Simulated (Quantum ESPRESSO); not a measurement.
# Zn5Cd3S8 (Cd on 38 % of the Zn sites, one arrangement): spectral function in the small cell's zone, part 3 of 5

How much of the parent's band structure survives the second element in Zn5Cd3S8 (Cd on 38 % of the Zn sites, one arrangement)? Spin–orbit coupling is left out of the bands unless a step names it.

Quantum ESPRESSO 7.5; DFT, LDA, plane waves, ultrasoft GBRV pseudopotentials, scalar-relativistic.

So far, gap on the k-mesh (eV): step 2 (relaxing the atoms) 1.28.

The structure was built from a prototype and need not be the compound's stable phase.

### Step 4. Projected DOS and spectra

projwfc.x splits the states by atom and shell, which the spectra need, since each shell has its own cross section.

The input, projwfc.in:

```
&projwfc
  prefix = 'pes'
  outdir = './tmp'
  filpdos = 'pes'
  ngauss = 0
  degauss = 0.00735
  DeltaE = 0.05
  Emin = -23.46
  Emax = 18.54
/
```

The run is started by

```sh
$ OMP_NUM_THREADS=1 mpirun -n 4 projwfc.x -in projwfc.in > projwfc.out
```

The log of the run:

```text
[banner, memory and clock lines left out]
Program PROJWFC v.7.5 starts

          URL

     ./tmp/pes.save/

     IMPORTANT: XC functional enforced from input :
     Exchange-correlation= PZ
                           (   1   1   0   0   0   0   0)
     Any further DFT definition will be discarded
     Please, verify this is what you really want

     Check: negative core charge=   -0.000001

     negative rho (up, down):  6.624E-02 0.000E+00

     Gaussian broadening (read from input): ngauss,degauss=   0    0.007350

     Calling projwave ....
     one sub-group per band group will be used

     linear algebra parallelized on   4 procs

  Problem Sizes
  natomwfc =          124
  nx       =           62
  nbnd     =          110
  nkstot   =           13
  npwx     =         2508
  nkb      =          288

     Atomic states used for projection
     (read from pseudopotential files):

     state #   1: atom   1 (Cd ), wfc  1 (l=2 m= 1)
     state #   2: atom   1 (Cd ), wfc  1 (l=2 m= 2)
     state #   3: atom   1 (Cd ), wfc  1 (l=2 m= 3)
     state #   4: atom   1 (Cd ), wfc  1 (l=2 m= 4)
     state #   5: atom   1 (Cd ), wfc  1 (l=2 m= 5)
     state #   6: atom   1 (Cd ), wfc  2 (l=0 m= 1)
     state #   7: atom   1 (Cd ), wfc  3 (l=1 m= 1)
     state #   8: atom   1 (Cd ), wfc  3 (l=1 m= 2)
     state #   9: atom   1 (Cd ), wfc  3 (l=1 m= 3)
     state #  10: atom   2 (Cd ), wfc  1 (l=2 m= 1)
     state #  11: atom   2 (Cd ), wfc  1 (l=2 m= 2)
     state #  12: atom   2 (Cd ), wfc  1 (l=2 m= 3)
     state #  13: atom   2 (Cd ), wfc  1 (l=2 m= 4)
     state #  14: atom   2 (Cd ), wfc  1 (l=2 m= 5)
     state #  15: atom   2 (Cd ), wfc  2 (l=0 m= 1)
     state #  16: atom   2 (Cd ), wfc  3 (l=1 m= 1)
[...]
state #  19: atom   3 (Zn ), wfc  1 (l=0 m= 1)
     state #  20: atom   3 (Zn ), wfc  2 (l=1 m= 1)
     state #  21: atom   3 (Zn ), wfc  2 (l=1 m= 2)
     state #  22: atom   3 (Zn ), wfc  2 (l=1 m= 3)
     state #  23: atom   3 (Zn ), wfc  3 (l=2 m= 1)
     state #  24: atom   3 (Zn ), wfc  3 (l=2 m= 2)
     state #  25: atom   3 (Zn ), wfc  3 (l=2 m= 3)
     state #  26: atom   3 (Zn ), wfc  3 (l=2 m= 4)
     state #  27: atom   3 (Zn ), wfc  3 (l=2 m= 5)
     state #  28: atom   3 (Zn ), wfc  4 (l=0 m= 1)
     state #  29: atom   3 (Zn ), wfc  5 (l=1 m= 1)
     state #  30: atom   3 (Zn ), wfc  5 (l=1 m= 2)
     state #  31: atom   3 (Zn ), wfc  5 (l=1 m= 3)
     state #  32: atom   4 (Zn ), wfc  1 (l=0 m= 1)
     state #  33: atom   4 (Zn ), wfc  2 (l=1 m= 1)
     state #  34: atom   4 (Zn ), wfc  2 (l=1 m= 2)
[...]
state #  46: atom   5 (Cd ), wfc  1 (l=2 m= 2)
     state #  47: atom   5 (Cd ), wfc  1 (l=2 m= 3)
     state #  48: atom   5 (Cd ), wfc  1 (l=2 m= 4)
     state #  49: atom   5 (Cd ), wfc  1 (l=2 m= 5)
     state #  50: atom   5 (Cd ), wfc  2 (l=0 m= 1)
     state #  51: atom   5 (Cd ), wfc  3 (l=1 m= 1)
     state #  52: atom   5 (Cd ), wfc  3 (l=1 m= 2)
     state #  53: atom   5 (Cd ), wfc  3 (l=1 m= 3)
[...]
state #  85: atom   8 (Zn ), wfc  3 (l=2 m= 2)
     state #  86: atom   8 (Zn ), wfc  3 (l=2 m= 3)
     state #  87: atom   8 (Zn ), wfc  3 (l=2 m= 4)
     state #  88: atom   8 (Zn ), wfc  3 (l=2 m= 5)
     state #  89: atom   8 (Zn ), wfc  4 (l=0 m= 1)
     state #  90: atom   8 (Zn ), wfc  5 (l=1 m= 1)
     state #  91: atom   8 (Zn ), wfc  5 (l=1 m= 2)
     state #  92: atom   8 (Zn ), wfc  5 (l=1 m= 3)
     state #  93: atom   9 (S  ), wfc  1 (l=0 m= 1)
     state #  94: atom   9 (S  ), wfc  2 (l=1 m= 1)
     state #  95: atom   9 (S  ), wfc  2 (l=1 m= 2)
     state #  96: atom   9 (S  ), wfc  2 (l=1 m= 3)
     state #  97: atom  10 (S  ), wfc  1 (l=0 m= 1)
     state #  98: atom  10 (S  ), wfc  2 (l=1 m= 1)
     state #  99: atom  10 (S  ), wfc  2 (l=1 m= 2)
     state # 100: atom  10 (S  ), wfc  2 (l=1 m= 3)
     state # 101: atom  11 (S  ), wfc  1 (l=0 m= 1)
     state # 102: atom  11 (S  ), wfc  2 (l=1 m= 1)
     state # 103: atom  11 (S  ), wfc  2 (l=1 m= 2)
     state # 104: atom  11 (S  ), wfc  2 (l=1 m= 3)
     state # 105: atom  12 (S  ), wfc  1 (l=0 m= 1)
     state # 106: atom  12 (S  ), wfc  2 (l=1 m= 1)
     state # 107: atom  12 (S  ), wfc  2 (l=1 m= 2)
     state # 108: atom  12 (S  ), wfc  2 (l=1 m= 3)
[...]
state # 117: atom  15 (S  ), wfc  1 (l=0 m= 1)
     state # 118: atom  15 (S  ), wfc  2 (l=1 m= 1)
     state # 119: atom  15 (S  ), wfc  2 (l=1 m= 2)
     state # 120: atom  15 (S  ), wfc  2 (l=1 m= 3)
     state # 121: atom  16 (S  ), wfc  1 (l=0 m= 1)
     state # 122: atom  16 (S  ), wfc  2 (l=1 m= 1)
     state # 123: atom  16 (S  ), wfc  2 (l=1 m= 2)
     state # 124: atom  16 (S  ), wfc  2 (l=1 m= 3)

 k =   0.0000000000  0.0000000000  0.0000000000
==== e(   1) =  -118.13283 eV ====
     psi = 0.332*[#  32]+0.332*[#  67]+0.332*[#  80]
    |psi|^2 = 1.000
==== e(   2) =  -118.13283 eV ====
     psi = 0.332*[#  32]+0.332*[#  67]+0.332*[#  80]
    |psi|^2 = 1.000
==== e(   3) =  -118.13283 eV ====
     psi = 0.332*[#  32]+0.332*[#  67]+0.332*[#  80]
    |psi|^2 = 1.000
==== e(   4) =  -118.09642 eV ====
     psi = 0.995*[#  54]
    |psi|^2 = 1.000
==== e(   5) =  -118.09625 eV ====
     psi = 0.995*[#  19]
    |psi|^2 = 1.000
==== e(   6) =   -72.77318 eV ====
     psi = 0.326*[#  33]+0.326*[#  69]+0.326*[#  83]+0.004*[#  34]+0.004*[#  35]
          +0.004*[#  68]+0.004*[#  70]+0.004*[#  81]+0.004*[#  82]
    |psi|^2 = 1.000
==== e(   7) =   -72.77312 eV ====
     psi = 0.325*[#  33]+0.325*[#  69]+0.325*[#  83]+0.004*[#  34]+0.004*[#  35]
          +0.004*[#  68]+0.004*[#  70]+0.004*[#  81]+0.004*[#  82]
    |psi|^2 = 1.000
==== e(   8) =   -72.77312 eV ====
     psi = 0.325*[#  33]+0.325*[#  69]+0.325*[#  83]+0.004*[#  34]+0.004*[#  35]
          +0.004*[#  68]+0.004*[#  70]+0.004*[#  81]+0.004*[#  82]
    |psi|^2 = 1.000
==== e(   9) =   -72.76306 eV ====
     psi = 0.167*[#  34]+0.167*[#  35]+0.167*[#  68]+0.167*[#  70]+0.167*[#  81]
          +0.167*[#  82]
    |psi|^2 = 1.000
==== e(  10) =   -72.76306 eV ====
     psi = 0.167*[#  34]+0.167*[#  35]+0.167*[#  68]+0.167*[#  70]+0.167*[#  81]
          +0.167*[#  82]
    |psi|^2 = 1.000
==== e(  11) =   -72.76300 eV ====
     psi = 0.166*[#  34]+0.166*[#  35]+0.166*[#  68]+0.166*[#  70]+0.166*[#  81]
          +0.166*[#  82]
    |psi|^2 = 1.000
==== e(  12) =   -72.76287 eV ====
     psi = 0.163*[#  34]+0.163*[#  35]+0.163*[#  68]+0.163*[#  70]+0.163*[#  81]
          +0.163*[#  82]+0.007*[#  33]+0.007*[#  69]+0.007*[#  83]
    |psi|^2 = 1.000
==== e(  13) =   -72.76280 eV ====
     psi = 0.163*[#  34]+0.163*[#  35]+0.163*[#  68]+0.163*[#  70]+0.163*[#  81]
[...]
+0.001*[#  15]+0.001*[#  50]
[...]
+0.001*[#  15]+0.001*[#  50]
[...]
+0.001*[#  15]+0.001*[#  50]
[...]
+0.001*[#  15]+0.001*[#  50]
[...]
+0.001*[#  49]
[...]
+0.001*[#  49]
[...]
+0.001*[#  53]+0.001*[# 122]+0.001*[# 123]+0.001*[# 124]
[...]
+0.001*[# 116]
[...]
+0.001*[# 116]
[...]
+0.005*[#  88]
[...]
+0.004*[#  88]
[...]
+0.004*[#  88]
[...]
+0.002*[#  66]+0.001*[#  58]+0.001*[#  61]
[...]
+0.002*[#  66]+0.001*[#  58]+0.001*[#  61]
[...]
+0.001*[#  46]+0.001*[#  47]
[...]
+0.001*[#  46]+0.001*[#  47]
[...]
+0.002*[# 118]+0.001*[#  36]
[...]
+0.001*[# 109]+0.001*[# 113]
[...]
+0.001*[#  74]+0.001*[#  84]+0.001*[#  87]
[...]
+0.001*[#  74]+0.001*[#  84]+0.001*[#  87]
[...]
+0.001*[#  74]+0.001*[#  87]
[...]
+0.002*[#   2]+0.002*[#  12]+0.002*[#  49]
[...]
+0.002*[#   2]+0.002*[#  12]+0.002*[#  49]
[...]
+0.001*[#  14]+0.001*[#  46]+0.001*[#  47]
[...]
+0.002*[#  86]+0.002*[#  88]
[...]
+0.002*[#  86]+0.002*[#  88]
[...]
+0.005*[# 116]+0.002*[#   9]+0.002*[#  17]+0.002*[#  51]
[...]
+0.002*[#  96]+0.001*[#   9]+0.001*[#  17]+0.001*[#  51]
[...]
+0.002*[#  96]+0.001*[#   9]+0.001*[#  17]+0.001*[#  51]
[...]
+0.001*[#  46]+0.001*[#  47]
[...]
+0.001*[#  46]+0.001*[#  47]
[...]
+0.002*[# 112]+0.002*[# 114]+0.002*[# 115]
[...]
+0.002*[# 112]+0.002*[# 114]+0.002*[# 115]
[...]
k =   0.1767766953  0.1767766953 -0.1767766953
[...]
psi = 0.331*[#  32]+0.331*[#  67]+0.331*[#  80]
[...]
psi = 0.331*[#  32]+0.331*[#  67]+0.331*[#  80]
[...]
psi = 0.331*[#  32]+0.331*[#  67]+0.331*[#  80]
[...]
psi = 0.994*[#  54]
[...]
psi = 0.993*[#  19]
[...]
psi = 0.333*[#  20]+0.333*[#  21]+0.333*[#  22]
[...]
psi = 0.333*[#  55]+0.333*[#  56]+0.333*[#  57]
[...]
psi = 0.333*[#  55]+0.333*[#  56]+0.333*[#  57]
[...]
psi = 0.333*[#  20]+0.333*[#  21]+0.333*[#  22]
[...]
+0.001*[#  85]+0.001*[#  86]+0.001*[#  88]
[...]
+0.001*[#  24]+0.001*[#  25]+0.001*[#  27]
[...]
+0.001*[#  88]+0.001*[#  63]
[...]
+0.002*[#  60]+0.002*[#  62]
[...]
+0.004*[# 115]+0.003*[#   4]+0.003*[#  13]
[...]
+0.001*[#  39]+0.001*[#  45]
[...]
+0.001*[#  73]+0.001*[#  85]
[...]
+0.001*[# 101]+0.001*[# 105]+0.001*[# 117]
[...]
+0.001*[#  25]+0.001*[#  27]
[...]
+0.002*[# 109]+0.002*[# 113]
[...]
+0.001*[#  89]
[...]
psi = 0.074*[#  40]+0.074*[#  73]+0.074*[#  85]+0.073*[#  37]+0.073*[#
[... cut ...]
   11.91310 eV ====
[...]
+0.001*[#  89]+0.001*[#  94]+0.001*[#  95]+0.001*[#  96]
[...]
+0.003*[#  66]
[...]
k =  -0.3535533906  0.0000000000  0.3535533906
[...]
psi = 0.331*[#  32]+0.331*[#  67]+0.331*[#  80]
[...]
psi = 0.331*[#  32]+0.331*[#  67]+0.331*[#  80]
[...]
psi = 0.993*[#  54]
[...]
psi = 0.992*[#  19]
[...]
+0.004*[#  68]+0.004*[#  70]+0.004*[#  81]+0.004*[#  82]
[...]
+0.004*[#  68]+0.004*[#  70]+0.004*[#  81]+0.004*[#  82]
[...]
+0.004*[#  68]+0.004*[#  70]+0.004*[#  81]+0.004*[#  82]
[...]
+0.167*[#  82]
[...]
+0.167*[#  82]
[...]
+0.167*[#  82]
[...]
+0.163*[#  82]+0.007*[#  33]+0.007*[#  69]+0.007*[#  83]
[...]
+0.163*[#  82]+0.008*[#  33]+0.008*[#  69]+0.008*[#  83]
[...]
+0.163*[#  82]+0.008*[#  33]+0.008*[#  69]+0.008*[#  83]
[...]
psi = 0.333*[#  20]+0.333*[#  21]+0.333*[#  22]
[...]
psi = 0.333*[#  55]+0.333*[#  56]+0.333*[#  57]
[...]
psi = 0.333*[#  55]+0.333*[#  56]+0.333*[#  57]
[...]
psi = 0.333*[#  20]+0.333*[#  21]+0.333*[#  22]
[...]
psi = 0.333*[#  20]+0.333*[#  21]+0.333*[#  22]
[...]
psi = 0.333*[#  55]+0.333*[#  56]+0.333*[#  57]
[...]
+0.001*[#  47]
[...]
+0.001*[#  86]+0.001*[#  88]
[...]
+0.001*[#  14]+0.001*[#  46]+0.001*[#  47]
[...]
+0.002*[#  73]+0.002*[#  85]+0.001*[#  63]
[...]
+0.001*[#  92]
    |psi|^2 = 0.999
==== e(  28) =    -5.81011 eV ====
     psi = 0.264*[# 121]+0.106*[# 101]+0.106*[# 105]+0.106*[# 117]+0.038*[#  93]
[...]
|psi|^2 = 0.999
==== e(  29) =    -1.60087 eV ====
     psi = 0.099*[#   2]+0.099*[#  12]+0.099*[#  49]+0.094*[#   3]+0.094*[#   5]
[...]
+0.001*[#  15]+0.001*[#  50]
    |psi|^2 = 0.998
==== e(  30) =    -1.59694 eV ====
     psi = 0.167*[#   2]+0.167*[#  12]+0.167*[#  49]+0.051*[#   3]+0.051*[#   5]
[...]
+0.001*[# 111]+0.001*[# 116]
    |psi|^2 = 0.998
==== e(  31) =    -1.52858 eV ====
     psi = 0.130*[#   3]+0.130*[#   5]+0.130*[#  11]+0.130*[#  14]+0.130*[#  46]
[...]
+0.001*[# 119]+0.001*[# 120]
    |psi|^2 = 0.998
==== e(  32) =    -1.48185 eV ====
     psi = 0.102*[#   3]+0.102*[#   5]+0.102*[#  11]+0.102*[#  14]+0.102*[#  46]
[...]
+0.001*[#  62]
    |psi|^2 = 0.998
==== e(  33) =    -1.46101 eV ====
     psi = 0.121*[#   2]+0.121*[#  12]+0.121*[#  49]+0.056*[#  48]+0.053*[#   3]
[...]
|psi|^2 = 0.998
==== e(  34) =    -1.45470 eV ====
     psi = 0.117*[#  45]+0.095*[#   4]+0.095*[#  13]+0.073*[#   3]+0.073*[#   5]
[...]
+0.002*[# 115]+0.002*[#  93]+0.001*[#   2]+0.001*[#  12]+0.001*[#  49]
          +0.001*[#  41]+0.001*[#  59]+0.001*[#  60]+0.001*[#  62]+0.001*[#  64]
          +0.001*[#  65]+0.001*[#  66]+0.001*[#  76]+0.001*[#  89]
    |psi|^2 = 0.999
==== e(  35) =    -1.38394 eV ====
     psi = 0.122*[#   2]+0.122*[#  12]+0.122*[#  49]+0.069*[#   3]+0.069*[#   5]
          +0.069*[#  11]+0.069*[#  14]+0.069*[#  46]+0.069*[#  47]+0.027*[#  48]
          +0.022*[#   1]+0.022*[#  10]+0.014*[#   4]+0.014*[#  13]+0.010*[#  45]
          +0.004*[#  98]+0.004*[# 111]+0.004*[# 116]+0.003*[# 102]+0.003*[# 103]
          +0.003*[# 106]+0.003*[# 108]+0.003*[# 119]+0.003*[# 120]+0.003*[# 104]
          +0.003*[# 107]+0.003*[# 118]+0.002*[#  37]+0.002*[#  38]+0.002*[#  72]
          +0.002*[#  75]+0.002*[#  86]+0.002*[#  88]+0.002*[#  41]+0.002*[#  76]
          +0.002*[#  89]+0.002*[#  99]+0.002*[# 100]+0.002*[# 101]+0.002*[# 105
```

The job ended after 3.6 s (4 MPI ranks of Arm Neoverse V1, shared host).

This step gave:

| Item | Value |
| --- | --- |
| zero of energy | valence-band maximum |
| gap from the DOS mesh | 1.28 eV |
| share of occupied states in no projected shell | 0.0018 of the occupied states in the window |

The DOS has structure finer than the step of the table below, so its rows give means over 1 eV, whole bins alone (the curve runs from -14.6 to 6.29 eV). Peaks (eV: height): total -12.0: 32.1, -7.4: 60.9, -6.3: 97.6, -6.0: 93.4; Zn 3d -6.3: 88.8, -6.0: 89.5; S 3p -2.4: 12.3, -2.0: 12.5, -1.4: 12.1, -1.1: 12.7; Cd 4d -7.4: 56.1; S 3s -12.0: 22.7.

The DOS by E, zero at the valence-band maximum; means over each step; 7 of 9 lines; values in states/eV/cell:

| E (eV) | total | Zn 3d | S 3p | Cd 4d | S 3s | Zn 4p | Zn 4s |
| --- | --- | --- | --- | --- | --- | --- | --- |
| -14 | 0 | 0 | 0 | 0 | 0 | 0 | 0 |
| -13 | 1.81 | 0.00968 | 0.00552 | 0.0235 | 1.16 | 0.194 | 0.254 |
| -12 | 14.2 | 0.380 | 0.0326 | 0.484 | 9.88 | 1.93 | 0.458 |
| -11 | 0 | 0 | 0 | 0 | 0 | 0 | 0 |
| -10 | 0 | 0 | 0 | 0 | 0 | 0 | 0 |
| -9 | 0 | 0 | 0 | 0 | 0 | 0 | 0 |
| -8 | 11.9 | 0.147 | 0.734 | 10.8 | 0.0315 | 0.0633 | 0.0502 |
| -7 | 19.1 | 1.39 | 0.681 | 16.6 | 0.137 | 0.0950 | 0.0717 |
| -6 | 49.0 | 45.4 | 1.90 | 0.667 | 0.198 | 0.237 | 0.261 |
| -5 | 5.11 | 0.310 | 2.74 | 0.0998 | 0.0778 | 0.290 | 1.22 |
| -4 | 7.04 | 0.580 | 3.72 | 0.207 | 0.261 | 0.330 | 0.856 |
| -3 | 6.85 | 0.409 | 4.16 | 0.178 | 0.229 | 0.858 | 0.324 |
| -2 | 14.4 | 0.617 | 10.2 | 0.294 | 0.188 | 1.65 | 0.254 |
| -1 | 12.5 | 0.494 | 9.82 | 0.351 | 0.0870 | 0.681 | 0.0947 |
| 0 | 2.13 | 0.0736 | 1.82 | 0.0890 | 0.00257 | 0.0324 | 7.6e-4 |
| 1 | 0.0311 | 0 | 1.6e-4 | 0 | 0.00993 | 2.4e-4 | 0.0140 |
| 2 | 0.348 | 0.00119 | 0.0692 | 5.2e-4 | 0.0817 | 0.0282 | 0.110 |
| 3 | 3.69 | 0.00937 | 0.582 | 0.00676 | 0.658 | 0.770 | 0.860 |
| 4 | 10.6 | 0.0293 | 1.92 | 0.0292 | 1.22 | 2.14 | 1.80 |
| 5 | 8.14 | 0.0202 | 1.71 | 0.0257 | 0.350 | 1.48 | 1.25 |

This run's widths, added to any smearing of the DOS itself: Gaussian 0.6 eV, Lorentzian 0.05 eV plus 0.03 an eV of depth. The intensity by binding energy, zero at the valence-band maximum; values in % of the maximum within 13 eV:

| binding energy (eV) | 21.2 eV | 60 eV | 1486.7 eV | 8047.8 eV | 9251.7 eV |
| --- | --- | --- | --- | --- | --- |
| -1 | 0.460 | 0.169 | 0.183 | 0.187 | 0.197 |
| 0 | 8.34 | 1.25 | 1.39 | 1.29 | 1.32 |
| 1 | 41.9 | 5.52 | 6.44 | 6.99 | 7.39 |
| 2 | 42.3 | 5.59 | 6.83 | 8.64 | 9.37 |
| 3 | 19.4 | 3.34 | 4.25 | 6.77 | 7.56 |
| 4 | 17.8 | 4.14 | 5.50 | 11.8 | 13.7 |
| 5 | 14.0 | 5.43 | 6.25 | 8.56 | 9.60 |
| 6 | 70.4 | 71.7 | 70.9 | 29.9 | 28.9 |
| 7 | 56.3 | 56.5 | 56.4 | 52.3 | 52.2 |
| 8 | 35.6 | 35.2 | 35.2 | 35.2 | 35.3 |
| 9 | 2.60 | 2.58 | 2.66 | 2.80 | 2.86 |
| 10 | 0.984 | 1.04 | 1.24 | 1.84 | 1.99 |
| 11 | - | 0.954 | 1.84 | 4.88 | 5.52 |
| 12 | - | 5.18 | 14.7 | 48.2 | 55.0 |
| 13 | - | 1.14 | 3.26 | 11.0 | 12.7 |
| 14 | - | 0.289 | 0.571 | 1.57 | 1.77 |

Maxima picked by a test of local sharpness, so broad peaks and shoulders can be missing; peaks within 0.45 eV of a curve's cut are left out. Valence peaks, by row:

| photon energy (eV) | binding energy (eV) | height (% of the maximum within 13 eV) | main shell | its share (%) |
| --- | --- | --- | --- | --- |
| 21.2 | 7.438 | 100 | Cd 4d | 91.76 |
| 21.2 | 6.188 | 78.63 | Zn 3d | 82.29 |
| 21.2 | 4.438 | 23.12 | S 3p | 84.25 |
| 21.2 | 1.338 | 45.01 | S 3p | 92.9 |
| 60 | 12.09 | 5.261 | S 3s | 54.14 |
| 60 | 7.438 | 100 | Cd 4d | 96.39 |
| 60 | 6.188 | 79.1 | Zn 3d | 91.74 |
| 1487 | 12.09 | 15 | S 3s | 79.78 |
| 1487 | 7.438 | 100 | Cd 4d | 96.06 |
| 1487 | 6.188 | 78.08 | Zn 3d | 90.94 |
| 1487 | 4.488 | 7.092 | Zn 3d | 30.14 |
| 8048 | 12.09 | 49.51 | S 3s | 88.7 |
| 8048 | 7.438 | 100 | Cd 4d | 96.78 |
| 8048 | 6.188 | 33.01 | Zn 3d | 72 |
| 8048 | 4.438 | 15.25 | Zn 4s | 42.71 |
| 8048 | 2.238 | 9.045 | S 3p | 29.59 |
| 9252 | 12.09 | 56.53 | S 3s | 88.92 |
| 9252 | 7.438 | 100 | Cd 4d | 96.54 |
| 9252 | 6.188 | 31.79 | Zn 3d | 69.3 |
| 9252 | 4.438 | 17.67 | Zn 4s | 44.4 |
| 9252 | 2.288 | 9.884 | S 3p | 26.55 |

Shapes are the site's partial DOS without matrix elements, which overweights lines from ligand s bands. Intensity against emission energy less the core level's binding energy, zero at the valence-band maximum; read off at these points; values in % of the unpolarised maximum:

| emission energy less the core level's binding energy (eV) | Zn L-alpha | S K-beta | S L2,3 |
| --- | --- | --- | --- |
| -14.50 | 0.428 | 0.369 | 1.97 |
| -14.00 | 0.505 | 0.415 | 3.47 |
| -13.50 | 0.627 | 0.482 | 8.31 |
| -13.00 | 0.853 | 0.591 | 27.3 |
| -12.50 | 1.24 | 0.734 | 73.5 |
| -12.11 | 1.50 | 0.813 | 99.8 |
| -12.00 | 1.53 | 0.823 | 97.8 |
| -11.50 | 1.46 | 0.842 | 48.7 |
| -11.00 | 1.39 | 0.905 | 13.0 |
| -10.50 | 1.55 | 1.05 | 4.62 |
| -10.00 | 1.90 | 1.29 | 2.46 |
| -9.50 | 2.49 | 1.68 | 1.57 |
| -9.00 | 3.47 | 2.42 | 1.12 |
| -8.50 | 5.27 | 4.20 | 0.930 |
| -8.00 | 8.98 | 8.23 | 1.26 |
| -7.50 | 17.7 | 12.2 | 2.26 |
| -7.00 | 40.8 | 13.7 | 1.94 |
| -6.50 | 84.0 | 17.3 | 1.63 |
| -6.11 | 99.6 | 18.5 | 2.51 |
| -6.00 | 96.3 | 18.2 | 2.66 |
| -5.50 | 56.0 | 18.8 | 1.87 |
| -5.00 | 23.8 | 29.9 | 1.55 |
| -4.50 | 12.2 | 42.3 | 2.81 |
| -4.00 | 7.81 | 42.2 | 3.57 |
| -3.50 | 5.52 | 41.5 | 3.58 |
| -3.00 | 4.40 | 54.7 | 3.11 |
| -2.50 | 3.92 | 77.5 | 3.00 |
| -2.00 | 3.59 | 94.8 | 2.45 |
| -1.50 | 3.22 | 99.9 | 1.74 |
| -1.00 | 2.66 | 89.6 | 1.29 |
| -0.50 | 1.92 | 62.2 | 0.542 |
| 0.00 | 1.26 | 32.0 | 0.180 |
| 0.50 | 0.855 | 13.7 | 0.0994 |
| 1.00 | 0.653 | 6.77 | 0.0800 |

Sums over each group's atoms; left-over states aren't shared out by site. Site centres, by row:

| group | element | shell | occupied states | centre of occupied part (eV) | centre up to the window's top (eV) |
| --- | --- | --- | --- | --- | --- |
| Cd1 | Cd | 4d | 29.82 | -7.287 | -7.254 |
| Cd1 | Cd | 5s | 2.113 | -4.901 | 0.6527 |
| Cd1 | Cd | 5p | 3.664 | -4.791 | 0.421 |
| Zn3 | Zn | 4s | 0.7659 | -5.907 | -0.2728 |
| Zn3 | Zn | 4p | 1.29 | -5.954 | -0.5953 |
| Zn3 | Zn | 3d | 9.963 | -6.029 | -6.012 |
| Zn4 | Zn | 4s | 2.309 | -5.724 | -0.1807 |
| Zn4 | Zn | 4p | 3.778 | -5.899 | -0.1426 |
| Zn4 | Zn | 3d | 29.92 | -6.058 | -6.042 |
| Zn6 | Zn | 4s | 0.7658 | -5.908 | -0.2926 |
| Zn6 | Zn | 4p | 1.29 | -5.955 | -0.6398 |
| Zn6 | Zn | 3d | 9.97 | -6.029 | -6.012 |
| S9 | S | 3s | 1.535 | -11.24 | -8.674 |
| S9 | S | 3p | 4.485 | -2.511 | -1.538 |
| S10 | S | 3s | 4.592 | -11.32 | -8.757 |
| S10 | S | 3p | 13.44 | -2.611 | -1.607 |
| S11 | S | 3s | 4.59 | -11.38 | -8.797 |
| S11 | S | 3p | 13.43 | -2.672 | -1.621 |
| S16 | S | 3s | 1.533 | -11.4 | -8.8 |
| S16 | S | 3p | 4.477 | -2.679 | -1.569 |

[end of part 3 of 5]

[Logs are printed without paths, hosts, clocks, repeated set-up lines and the standing remarks that a program may print on its own settings, such as how far it seeks lower states.]

[Hosts, paths, dates, database ids (printed as entryN), source tags and the programs' standing remarks are cut or masked in the printed files.]

[Maps of the electrostatic potential energy from the unnamed code leave out the sawtooth potential of an applied field or a dipole correction, so their vacuum need not be flat; work functions include it.]
